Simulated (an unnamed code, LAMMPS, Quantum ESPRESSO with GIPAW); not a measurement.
# Si3Al6Na6F6O15: from melt to NMR spectrum

Wanted: shieldings and quadrupolar couplings for each kind of site. The system is a fluorine-bearing aluminosilicate glass of 36 atoms, Si3Al6Na6F6O15.

### Step 1. Making the glass

A glass has no crystal structure to start from, so one is made by melting and cooling. A pair potential does this in seconds, where DFT would need days.

3 SiO2, 3 Al2O3 and 6 NaF are placed at random in a cube, melted at 3000 K and cooled at 50 K/ps under a pair potential with partial charges, then annealed from 600 K and put through a short minimisation. The parameters are a working set for making starting structures, not a validated force field for this composition.

The input, glass.data:

```
glass

36 atoms
5 atom types

0 7.8134 xlo xhi
0 7.8134 ylo yhi
0 7.8134 zlo zhi

Masses

1 28.085 # Si
2 26.982 # Al
3 22.990 # Na
4 18.998 # F
5 15.999 # O

Atoms # charge

1 1 2.4000 6.6153 7.2871 0.3964
2 1 2.4000 0.2571 2.8818 6.4134
3 1 2.4000 1.4948 1.7091 6.8428
4 2 1.8000 1.0281 5.3890 7.5416
5 2 1.8000 4.9561 6.3147 4.8189
6 2 1.8000 4.9610 0.6639 5.5413
7 2 1.8000 4.5169 2.2056 4.8227
8 2 1.8000 4.1017 1.4911 1.1286
9 2 1.8000 3.1716 4.1730 4.7181
10 3 0.6000 5.2090 3.9688 0.2572
11 3 0.6000 2.2069 0.9012 3.6152
12 3 0.6000 5.2284 0.9418 7.4295
13 3 0.6000 7.8027 5.1422 5.8589
14 3 0.6000 3.7810 5.3977 1.6635
15 3 0.6000 0.7211 0.7845 2.4885
16 4 -0.6000 5.8859 5.0249 3.5890
17 4 -0.6000 3.9549 0.1073 3.7818
18 4 -0.6000 2.6734 2.5668 5.5572
19 4 -0.6000 1.3849 7.0734 4.4046
20 4 -0.6000 7.5312 4.0469 1.7555
21 4 -0.6000 5.7930 3.4814 5.3450
22 5 -1.2000 4.4019 2.3740 2.9399
23 5 -1.2000 6.9167 0.3889 3.7014
24 5 -1.2000 2.6356 3.1836 1.6801
[... 9 lines left out ...]
34 5 -1.2000 3.0743 5.2402 7.3210
35 5 -1.2000 0.4649 7.3515 6.5286
36 5 -1.2000 2.6382 0.1506 7.1978
```

The input, in.glass:

```
units metal
atom_style charge
boundary p p p
read_data glass.data
pair_style hybrid/overlay coul/dsf 0.25 8.0 pedone 5.5
pair_coeff * * coul/dsf
pair_coeff 1 1 pedone 0 1 1 20 # Si-Si
pair_coeff 1 2 pedone 0 1 1 20 # Si-Al
pair_coeff 1 3 pedone 0 1 1 20 # Si-Na
pair_coeff 1 4 pedone 0.272443 2.0067 2.02 1 # Si-F
pair_coeff 1 5 pedone 0.340554 2.0067 2.1 1 # Si-O
pair_coeff 2 2 pedone 0 1 1 20 # Al-Al
pair_coeff 2 3 pedone 0 1 1 20 # Al-Na
pair_coeff 2 4 pedone 0.289265 1.900442 2.084818 0.9 # Al-F
pair_coeff 2 5 pedone 0.361581 1.900442 2.164818 0.9 # Al-O
pair_coeff 3 3 pedone 0 1 1 20 # Na-Na
pair_coeff 3 4 pedone 0.0186904 1.763867 2.926315 5 # Na-F
pair_coeff 3 5 pedone 0.023363 1.763867 3.006315 5 # Na-O
pair_coeff 4 4 pedone 0.042395 1.379316 3.404836 22 # F-F
pair_coeff 4 5 pedone 0.042395 1.379316 3.51014 22 # F-O
pair_coeff 5 5 pedone 0.042395 1.379316 3.618701 22 # O-O
neigh_modify every 1 delay 0 check yes one 4000
minimize 1e-6 1e-6 300 3000
reset_timestep 0
timestep 0.001
velocity all create 3000 216 mom yes rot yes
thermo_style custom step temp pe press vol density
thermo 5000
fix 1 all nvt temp 3000 3000 0.1
run 20000
unfix 1
timestep 0.002
thermo 2250
dump 1 all custom 5400 quench.dump id type xs ys zs
dump_modify 1 sort id
fix 2 all nvt temp 3000 300 0.1
run 27000
unfix 2
undump 1
thermo 2500
fix 3 all npt temp 600 300 0.1 iso 1.0 1.0 1.0
run 15000
unfix 3
fix 4 all box/relax iso 0.0
minimize 1e-10 1e-8 2000 20000
write_dump all custom final.dump id type xs ys zs modify sort id
```

Launch:

```sh
lmp -in in.glass -log none -nocite
```

Numbers of over 12 decimals in the logs are rounded to 6 here.

Log:

```text
LAMMPS
  orthogonal box = (0 0 0) to (7.8134 7.8134 7.8134)
  36 atoms
   Step          Temp          E_pair         E_mol          TotEng         Press
         0   0             -157.49093      0             -157.49093      215618.3
       125   0             -379.02964      0             -379.02964     -25066.853
Minimization stats:
  Stopping criterion = linesearch alpha is zero
  Energy initial, next-to-last, final =
     -157.490933062899   -379.02964237922  -379.029642379219
   Step          Temp          PotEng         Press          Volume        Density
         0   3000          -379.02964      5324.6976      477.00197      2.5693339
      5000   2289.6053     -367.71544      12560.275      477.00197      2.5693339
     10000   2709.9889     -364.31559      67477.219      477.00197      2.5693339
     15000   2960.1828     -365.39976      29440.018      477.00197      2.5693339
     20000   3000.2245     -369.87725      57100.125      477.00197      2.5693339
   Step          Temp          PotEng         Press          Volume        Density
     20000   3000.2245     -369.87725      57100.125      477.00197      2.5693339
     20250   3360.734      -368.4712       36326.809      477.00197      2.5693339
     22500   3021.04       -366.83279      108317.42      477.00197      2.5693339
     24750   2405.3661     -371.93713      47250.715      477.00197      2.5693339
     27000   2462.2787     -373.93177     -9373.7467      477.00197      2.5693339
     29250   2063.7261     -371.55754      6480.0481      477.00197      2.5693339
     31500   1638.8408     -373.14346      30068.216      477.00197      2.5693339
     33750   1519.4839     -375.72797     -17362.387      477.00197      2.5693339
     36000   1711.2555     -376.70748      15248.827      477.00197      2.5693339
     38250   990.34402     -378.24003      10218.137      477.00197      2.5693339
     40500   958.43864     -378.04974      3870.2529      477.00197      2.5693339
     42750   717.48947     -380.80867      11560.696      477.00197      2.5693339
     45000   577.00798     -381.6282      -15067.202      477.00197      2.5693339
     47000   282.62474     -382.50394     -6525.3996      477.00197      2.5693339
   Step          Temp          PotEng         Press          Volume        Density
     47000   282.62474     -382.50394     -6525.3996      477.00197      2.5693339
     47500   684.3138      -381.49353     -4386.7911      471.57191      2.5989193
     50000   537.84152     -381.58376     -10976.525      469.86387      2.6083669
     52500   525.05354     -382.38514     -4678.386       469.72015      2.6091649
     55000   418.1045      -382.68471      4476.8301      463.60236      2.643596
     57500   332.41942     -382.60019     -19033.446      463.88128      2.6420065
     60000   284.79213     -383.25941     -9456.5832      476.29914      2.5731253
     62000   341.76706     -383.06212     -7165.0507      470.03339      2.6074262
WARNING: Energy due to 1 extra global DOFs will be included in minimizer energies
   Step          Temp          PotEng         Press          Volume        Density
     62000   341.76706     -383.06212     -7165.0507      470.03339      2.6074262
     62134   341.76706     -384.39225      3600.5005      460.18445      2.6632307
Minimization stats:
  Stopping criterion = energy tolerance
  Energy initial, next-to-last, final =
     -383.062122897568  -384.392251572039  -384.392251586993
```

### Step 2. Relaxing the model

NMR parameters follow bond lengths and angles closely, so the start is relaxed by DFT first. Cell and atoms are free.

This step: DFT, PBEsol, plane waves, PAW, scalar-relativistic, relaxation; PAW set soft_1 (unnamed code).

The input, input.yaml:

```yaml
crystal:
  lattice:
    - [7.7204742569, 0.0, 0.0]
    - [0.0, 7.7204742569, 0.0]
    - [0.0, 0.0, 7.7204742569]
  atoms:
    - { symbol: Si, position: [0.448277, 0.864476, 0.952174] }
    - { symbol: Si, position: [0.332282, 0.242168, 0.338394] }
    - { symbol: Si, position: [0.832054, 0.44762, 0.067801] }
    - { symbol: Al, position: [0.646386, 0.382288, 0.716721] }
    - { symbol: Al, position: [0.285036, 0.196742, 0.7471] }
    - { symbol: Al, position: [0.559351, 0.554175, 0.350596] }
    - { symbol: Al, position: [0.047171, 0.135893, 0.043342] }
    - { symbol: Al, position: [0.112813, 0.746097, 0.141826] }
    - { symbol: Al, position: [0.700964, 0.072897, 0.201217] }
    - { symbol: Na, position: [0.524285, 0.984734, 0.549894] }
    - { symbol: Na, position: [0.009785, 0.985626, 0.577726] }
    - { symbol: Na, position: [0.300402, 0.630407, 0.588466] }
    - { symbol: Na, position: [0.976491, 0.45011, 0.623251] }
    - { symbol: Na, position: [0.828954, 0.805429, 0.853266] }
    - { symbol: Na, position: [0.28989, 0.452179, 0.009972] }
    - { symbol: F, position: [0.529318, 0.736959, 0.785735] }
    - { symbol: F, position: [0.80564, 0.974538, 0.37397] }
    - { symbol: F, position: [0.72015, 0.148244, 0.699842] }
    - { symbol: F, position: [0.081103, 0.691372, 0.744973] }
    - { symbol: F, position: [0.136817, 0.798602, 0.36277] }
    - { symbol: F, position: [0.497581, 0.764415, 0.39739] }
    - { symbol: O, position: [0.846387, 0.236308, 0.119483] }
    - { symbol: O, position: [0.260294, 0.177977, 0.523134] }
    - { symbol: O, position: [0.358841, 0.448149, 0.347343] }
    - { symbol: O, position: [0.675908, 0.477451, 0.522981] }
    - { symbol: O, position: [0.437454, 0.354587, 0.771819] }
    - { symbol: O, position: [0.210041, 0.189598, 0.184285] }
    - { symbol: O, position: [0.320606, 0.747889, 0.05403] }
    - { symbol: O, position: [0.358346, 0.007736, 0.840236] }
    - { symbol: O, position: [0.524037, 0.16766, 0.30311] }
    - { symbol: O, position: [0.784089, 0.456188, 0.869263] }
    - { symbol: O, position: [0.003473, 0.551298, 0.117624] }
    - { symbol: O, position: [0.610875, 0.93711, 0.048742] }
    - { symbol: O, position: [0.006165, 0.921369, 0.054834] }
    - { symbol: O, position: [0.672341, 0.525779, 0.168585] }
    - { symbol: O, position: [0.09558, 0.235806, 0.850736] }
  symmetry: { detect: false }
kpoints:
  mp_grid: { grid: [2, 2, 2] }
scf:
  occupations: { method: fermi_dirac, width: 0.05 }
hamiltonian:
  xc: pbesol
  pseudopotentials: { kind: paw, paw: { folder: soft_1 }, xc_functional: pbe }
output:
  forces: true
  stress: true
relax:
  f_tol: 0.04
  max_steps: 160
  escape_saddle: false
  cell: { stress_tol: 0.4, fix: [] }
```

Launch:

```sh
dft run input.yaml --threads 4 --pin off --max-ram 14336MiB --backend cpu --events-out ev --progress --plain --runs-dir out
```

Log:

```text
Engine: dft, aarch64-unknown-linux-gnu
Pseudopotentials: kind: paw
Pseudopotential: Si, paw, valence charge 4, recommended cutoff 420 eV (normal), soft_1/Si.paw
Pseudopotential: Al, paw, valence charge 3, recommended cutoff 420 eV (normal), soft_1/Al.paw
Pseudopotential: Na, paw, valence charge 9, recommended cutoff 420 eV (normal), soft_1/Na.paw
Pseudopotential: F, paw, valence charge 7, recommended cutoff 420 eV (normal), soft_1/F.paw
Pseudopotential: O, paw, valence charge 6, recommended cutoff 420 eV (normal), soft_1/O.paw
Functional definition: PBEsol
  exchange = pbesol_x
  correlation = pbesol_c
Crystal: 36 atoms, lattice volume = 460.184 Å³
Basis set: ecut = 420 eV, 9045 PW (Γ), exchange–correlation on 108×108×108 points (8 copies of the dense FFT grid, shifted against one another)
Bands: 144, of which v1, the nominal top of the filled ones, is band 108 counted from 1 (107 counted from 0)
Symmetry: 1 space group operations
k-points: 8
Non-local potential: Si, projectors of the file, l = 0: 2, l = 1: 2, l = 2: 1
Non-local potential: Al, projectors of the file, l = 0: 2, l = 1: 2, l = 2: 1
Non-local potential: Na, projectors of the file, l = 0: 3, l = 1: 2, l = 2: 1
Non-local potential: F, projectors of the file, l = 0: 2, l = 1: 2, l = 2: 1
Non-local potential: O, projectors of the file, l = 0: 2, l = 1: 2, l = 2: 1
PAW form: soft (Blöchl's): semilocal exchange-correlation on the pseudo side does not see the compensation charge
PAW frozen core: Si, regenerated for the run's functional, and the local potential with it (the file was generated under x = pbe(κ = 0.804, μ = 0.219515), c = pbe(β = 0.066725))
PAW frozen core: Al, regenerated for the run's functional, and the local potential with it (the file was generated under x = pbe(κ = 0.804, μ = 0.219515), c = pbe(β = 0.066725))
PAW frozen core: Na, regenerated for the run's functional, and the local potential with it (the file was generated under x = pbe(κ = 0.804, μ = 0.219515), c = pbe(β = 0.066725))
PAW frozen core: F, regenerated for the run's functional, and the local potential with it (the file was generated under x = pbe(κ = 0.804, μ = 0.219515), c = pbe(β = 0.066725))
PAW frozen core: O, regenerated for the run's functional, and the local potential with it (the file was generated under x = pbe(κ = 0.804, μ = 0.219515), c = pbe(β = 0.066725))
PAW one-centre angular grid: Si, 110 points (default); XC on 64 Gauss nodes
PAW one-centre angular grid: Al, 110 points (default); XC on 64 Gauss nodes
PAW one-centre angular grid: Na, 110 points (default); XC on 64 Gauss nodes
PAW one-centre angular grid: F, 110 points (default); XC on 64 Gauss nodes
PAW one-centre angular grid: O, 110 points (default); XC on 64 Gauss nodes
Initial density: superposition of atomic densities (chi_scale 0.1, normalization cell, long waves kept (reshape's long-wave potential 0.67 eV rms))
Initial wavefunctions: pseudopotential atomic-orbital guess
Functional: x = pbesol(κ = 0.804, μ = 0.123457), c = pbesol(β = 0.046)
SCF iter   1: F=—  HF=-27159.392865 eV  |F-HF|=—  |Δ(HF+E_count)|=         —  Δρ=1.53e-1  dr2=1.04e2  ethr=3.10e-3  ⟨swp⟩=6.0  Hψ=4892  notcnv=0  defer=83
preconditioner: auto → LDOS  [insulator: Δε(μ)=0.168 eV  Ē_g=12.769 eV  σ=0.050 eV  W_gap=0.59  n_scr=92 (ndim 8)  ℏωp=20.0 eV  f_vac=0.019  D(μ)=2.81/eV (n_scr^D=6)  ε∞_Penn≈3.5  β→1.0]
SCF iter   2: F=—  HF=-27169.045930 eV  |F-HF|=—  |Δ(HF+E_count)|=    9.65e0  Δρ=2.09e-1  dr2=1.39e2  ethr=3.10e-3  ⟨swp⟩=6.4  Hψ=3785  notcnv=0  defer=237
preconditioner: auto → Resta (q_TF=auto, 2.405 Å⁻¹)  ε∞=2.9  [insulator: Δε(μ)=1.125 eV  Ē_g=17.587 eV  σ=0.050 eV  W_gap=1.00  n_scr=92 (ndim 8)  ℏωp=24.4 eV  f_vac=0.133  D(μ)=0.00/eV (n_scr^D=0)  ε∞_Penn≈2.9  β→0.5]
[...]
E_kinetic    = 4714.970982
  E_local      = -19843.931515  (includes V_loc(G=0)·N_el)
  E_nonlocal   = 3116.246006
  E_hartree    = 7161.603527
  E_xc         = -2141.926725
  E_vxc        = -2569.908805  (∫ρ·V_xc dr)
  E_paw        = -9489.873920  (= ΣΔE_a)
  E_vpaw       = -1710.790742  (= ΣTr[D̂ρ^β])
  E_aug_tail   = 0.016245  (compensation charges beyond the density's cutoff)
  E_ewald      = -10646.844998
  E_core_change = 1.321654  (= ΣΔE_core)
  E_smearing   = -0.000000  (= −TS)
  E_closure    = -0.000000  (closes the sum)
  Σ components = -27128.418744   (vs F -27128.418744, Δ=0.00e0)
--- Forces (eV/Å), atoms counted from 1 ---
  atom   1  Si     0.00809530     0.00561542     0.00865770
  atom   2  Si    -0.00389758     0.01215943    -0.00129271
  atom   3  Si     0.00046326     0.00687235     0.01045533
  atom   4  Al     0.01039777    -0.00296766    -0.01697114
  atom   5  Al    -0.00064821     0.00044687    -0.01400027
  atom   6  Al     0.01432132    -0.00858066    -0.00700658
  atom   7  Al    -0.00737651     0.00745945     0.00691413
  atom   8  Al    -0.01020708    -0.00966409     0.01147613
  atom   9  Al     0.00913691     0.00667667     0.00232327
  atom  10  Na     0.00386340     0.00045503    -0.00840993
  atom  11  Na    -0.00394086     0.00232056    -0.00353618
  atom  12  Na    -0.00217162     0.00339347    -0.00623177
  atom  13  Na    -0.00535038     0.00572919    -0.00384933
  atom  14  Na     0.00154625    -0.00041742    -0.00023947
[...]
atom  32  O      0.00471968     0.00142704    -0.00532307
  atom  33  O     -0.00584815     0.00258040     0.00285438
  atom  34  O      0.00609507    -0.00031738    -0.00513887
  atom  35  O     -0.00268715     0.00250714    -0.00294328
  atom  36  O      0.00308343    -0.00173269     0.00820235
  max |Σ_I F_I| component: 5.11e-5 eV/Å
--- Stress (GPa, compression-positive) ---
        0.022214      -0.014996       0.014237
       -0.014999       0.008448      -0.033555
        0.014233      -0.033563       0.010605
  P = ⅓ Tr σ = 0.0138 GPa (0.138 kbar)
--- Relaxed structure (14 steps of the walk, 14 accepted, 2 SCFs on fresh bases) ---
  F+E_penalty+E_count = -27128.41874363 eV   max|allowed force component| = 1.697e-2 eV/Å   (the final SCF, on the basis selected at the relaxed cell)
  cell:  # Å, volume = 484.7953 Å³
    - [7.877820, -0.193987, 0.045962]
    - [-0.193987, 7.771184, -0.233998]
    - [0.045962, -0.233998, 7.931026]
  atoms:
    - { symbol: Si, position: [0.438806, 0.859926, 0.921182] }
    - { symbol: Si, position: [0.324333, 0.243678, 0.352396] }
    - { symbol: Si, position: [0.822070, 0.457051, 0.082804] }
    - { symbol: Al, position: [0.655260, 0.350692, 0.735099] }
    - { symbol: Al, position: [0.286456, 0.175829, 0.743897] }
    - { symbol: Al, position: [0.585001, 0.522499, 0.399894] }
    - { symbol: Al, position: [0.043202, 0.148247, 0.044768] }
    - { symbol: Al, position: [0.101464, 0.771822, 0.131531] }
    - { symbol: Al, position: [0.679903, 0.087172, 0.186580] }
    - { symbol: Na, position: [0.562507, 1.001342, 0.535948] }
    - { symbol: Na, position: [-0.00683721, 0.973857, 0.529078] }
    - { symbol: Na, position: [0.275983, 0.707444, 0.551108] }
    - { symbol: Na, position: [0.993513, 0.442128, 0.668172] }
    - { symbol: Na, position: [0.820914, 0.778149, 0.853186] }
    - { symbol: Na, position: [0.364068, 0.464145, 0.050432] }
    - { symbol: F, position: [0.530889, 0.707325, 0.806917] }
    - { symbol: F, position: [0.784598, 0.992845, 0.343369] }
    - { symbol: F, position: [0.741145, 0.145632, 0.707084] }
    - { symbol: F, position: [0.022652, 0.727400, 0.663909] }
    - { symbol: F, position: [0.149175, 0.822856, 0.339904] }
    - { symbol: F, position: [0.548898, 0.736002, 0.457686] }
    - { symbol: O, position: [0.841707, 0.245241, 0.116615] }
    - { symbol: O, position: [0.242682, 0.162073, 0.522927] }
    - { symbol: O, position: [0.366481, 0.451170, 0.390947] }
    - { symbol: O, position: [0.710946, 0.438483, 0.545977] }
    - { symbol: O, position: [0.447063, 0.326828, 0.799117] }
    - { symbol: O, position: [0.200672, 0.216568, 0.191253] }
    - { symbol: O, position: [0.302840, 0.754665, 0.033541] }
    - { symbol: O, position: [0.359309, -0.033338, 0.774449] }
    - { symbol: O, position: [0.508426, 0.161702, 0.307211] }
    - { symbol: O, position: [0.785732, 0.468934, 0.883418] }
    - { symbol: O, position: [-0.00259112, 0.566544, 0.124815] }
    - { symbol: O, position: [0.597873, 0.955606, 0.019330] }
    - { symbol: O, position: [-0.013039, 0.930147, 0.048642] }
    - { symbol: O, position: [0.657609, 0.515065, 0.190566] }
    - { symbol: O, position: [0.099473, 0.224145, 0.848878] }
[key lines of the parts left out:]
SCF converged after 4 iterations
Free energy (F): -27128.418744 eV
Fermi energy:    4.367533 eV
```

Elapsed: 2.5 min, on 4 threads of Arm Neoverse V1, shared host; peak memory 1.7 GiB; 9.6 min of CPU time.

Step by step:

```csv
step,energy less that of the first step (eV),largest force component (eV/Å),pressure (GPa),volume (Å³)
1,0.0000,2.1674,4.97,460.18
2,-0.9387,1.8079,2.43,469.25
3,-1.6533,0.8475,-0.48,478.70
4,-1.8528,0.2832,-0.13,483.17
5,-1.9306,0.1478,-0.05,484.24
6,-1.9514,0.0980,-0.05,485.99
7,-1.9626,0.0951,0.10,484.13
8,-1.9852,0.0936,0.09,482.17
9,-1.9929,0.0799,-0.14,482.11
10,-1.9941,0.0610,0.06,482.00
11,-1.9976,0.0621,-0.01,481.64
12,-1.9989,0.0299,0.01,481.44
13*,-2.0796,0.0301,0.30,481.44
14,-2.0803,0.0461,0.03,484.92
15,-2.0820,0.0171,0.00,484.80
16*,-2.0901,0.0170,0.01,484.80
```

Relaxation steps marked * repeat the geometry before them on a plane-wave basis chosen anew for their cell, so energy and pressure can jump there.

```csv
cell as run,before,after,change
a (Å),7.720,7.880,+2.1 %
b (Å),7.720,7.777,+0.7 %
c (Å),7.720,7.935,+2.8 %
α (°),90.00,93.42,+3.8 %
β (°),90.00,89.29,-0.8 %
γ (°),90.00,92.85,+3.2 %
volume (Å³/atom),12.78,13.47,+5.3 %
```

The atoms that moved most (Å, as changes of fractional coordinates times the final cell):

```csv
atom,dx,dy,dz,length
F19,-0.471,0.310,-0.654,0.864
Na12,-0.209,0.612,-0.315,0.720
F21,0.413,-0.245,0.487,0.684
Na15,0.584,0.069,0.321,0.670
O29,0.013,-0.304,-0.512,0.596
Al6,0.210,-0.263,0.400,0.522
O25,0.285,-0.315,0.193,0.466
Na11,-0.131,-0.077,-0.384,0.413
```

The relaxed structure:

```xyz
36
Lattice="7.8778 -0.1940 0.0460 -0.1940 7.7712 -0.2340 0.0460 -0.2340 7.9310" Properties=species:S:1:pos:R:3 pbc="T T T"
Si    3.3324    6.3820    7.1249
Si    2.5240    1.7483    2.7528
Si    6.3913    3.3730    0.5876
Al    5.1278    2.4262    5.7781
Al    2.2567    1.1368    5.8719
Al    4.5256    3.8534    3.0762
Al    0.3136    1.1332    0.3223
Al    0.6556    5.9475    0.8672
Al    5.3478    0.5019    1.4906
Na    4.2617    7.5471    4.0422
Na   -0.2185    7.4455    3.9679
Na    2.0622    5.3152    4.2180
Na    7.7717    3.0868    5.2415
Na    6.3553    5.6882    6.6223
Na    2.7803    3.5245    0.3081
F     4.0821    5.2050    6.2586
F     6.0041    7.4830    2.5270
F     5.8429    0.8225    5.6079
F     0.0679    5.4930    5.0963
F     1.0312    6.2861    2.5101
F     4.2024    5.5060    3.4829
O     6.5886    1.7152    0.9062
O     1.9044    1.0901    4.1206
O     2.8175    3.3436    3.0119
O     5.5407    3.1419    4.2602
O     3.4952    2.2661    6.2819
O     1.5476    1.5993    1.4754
O     2.2409    5.7980    0.1033
O     2.8726   -0.5100    6.1665
O     3.9880    1.0861    2.4220
O     6.1395    3.2850    6.9328
O    -0.1246    4.3740    0.8572
O     4.5255    7.3057   -0.0428
O    -0.2809    7.2195    0.1675
O     5.0894    3.8305    1.4211
O     0.7792    1.5239    6.6846
```

[end of part 1 of 3]

[Banner, clock, file and message-heading lines were taken out of the pw.x and gipaw.x logs.]

[Logs are printed without paths, hosts, clocks, repeated set-up lines and the standing remarks that a program may print on its own settings, such as how far it seeks lower states.]

[Hosts, paths, dates, database ids (printed as entryN), source tags and the programs' standing remarks are cut or masked in the printed files.]

[Where a shifted k mesh is named, it is that of the shielding runs; field gradients and relaxations by the unnamed code can have run on the unshifted mesh.]

[This study's Quantum ESPRESSO runs used a patched development version (8.0dev).]
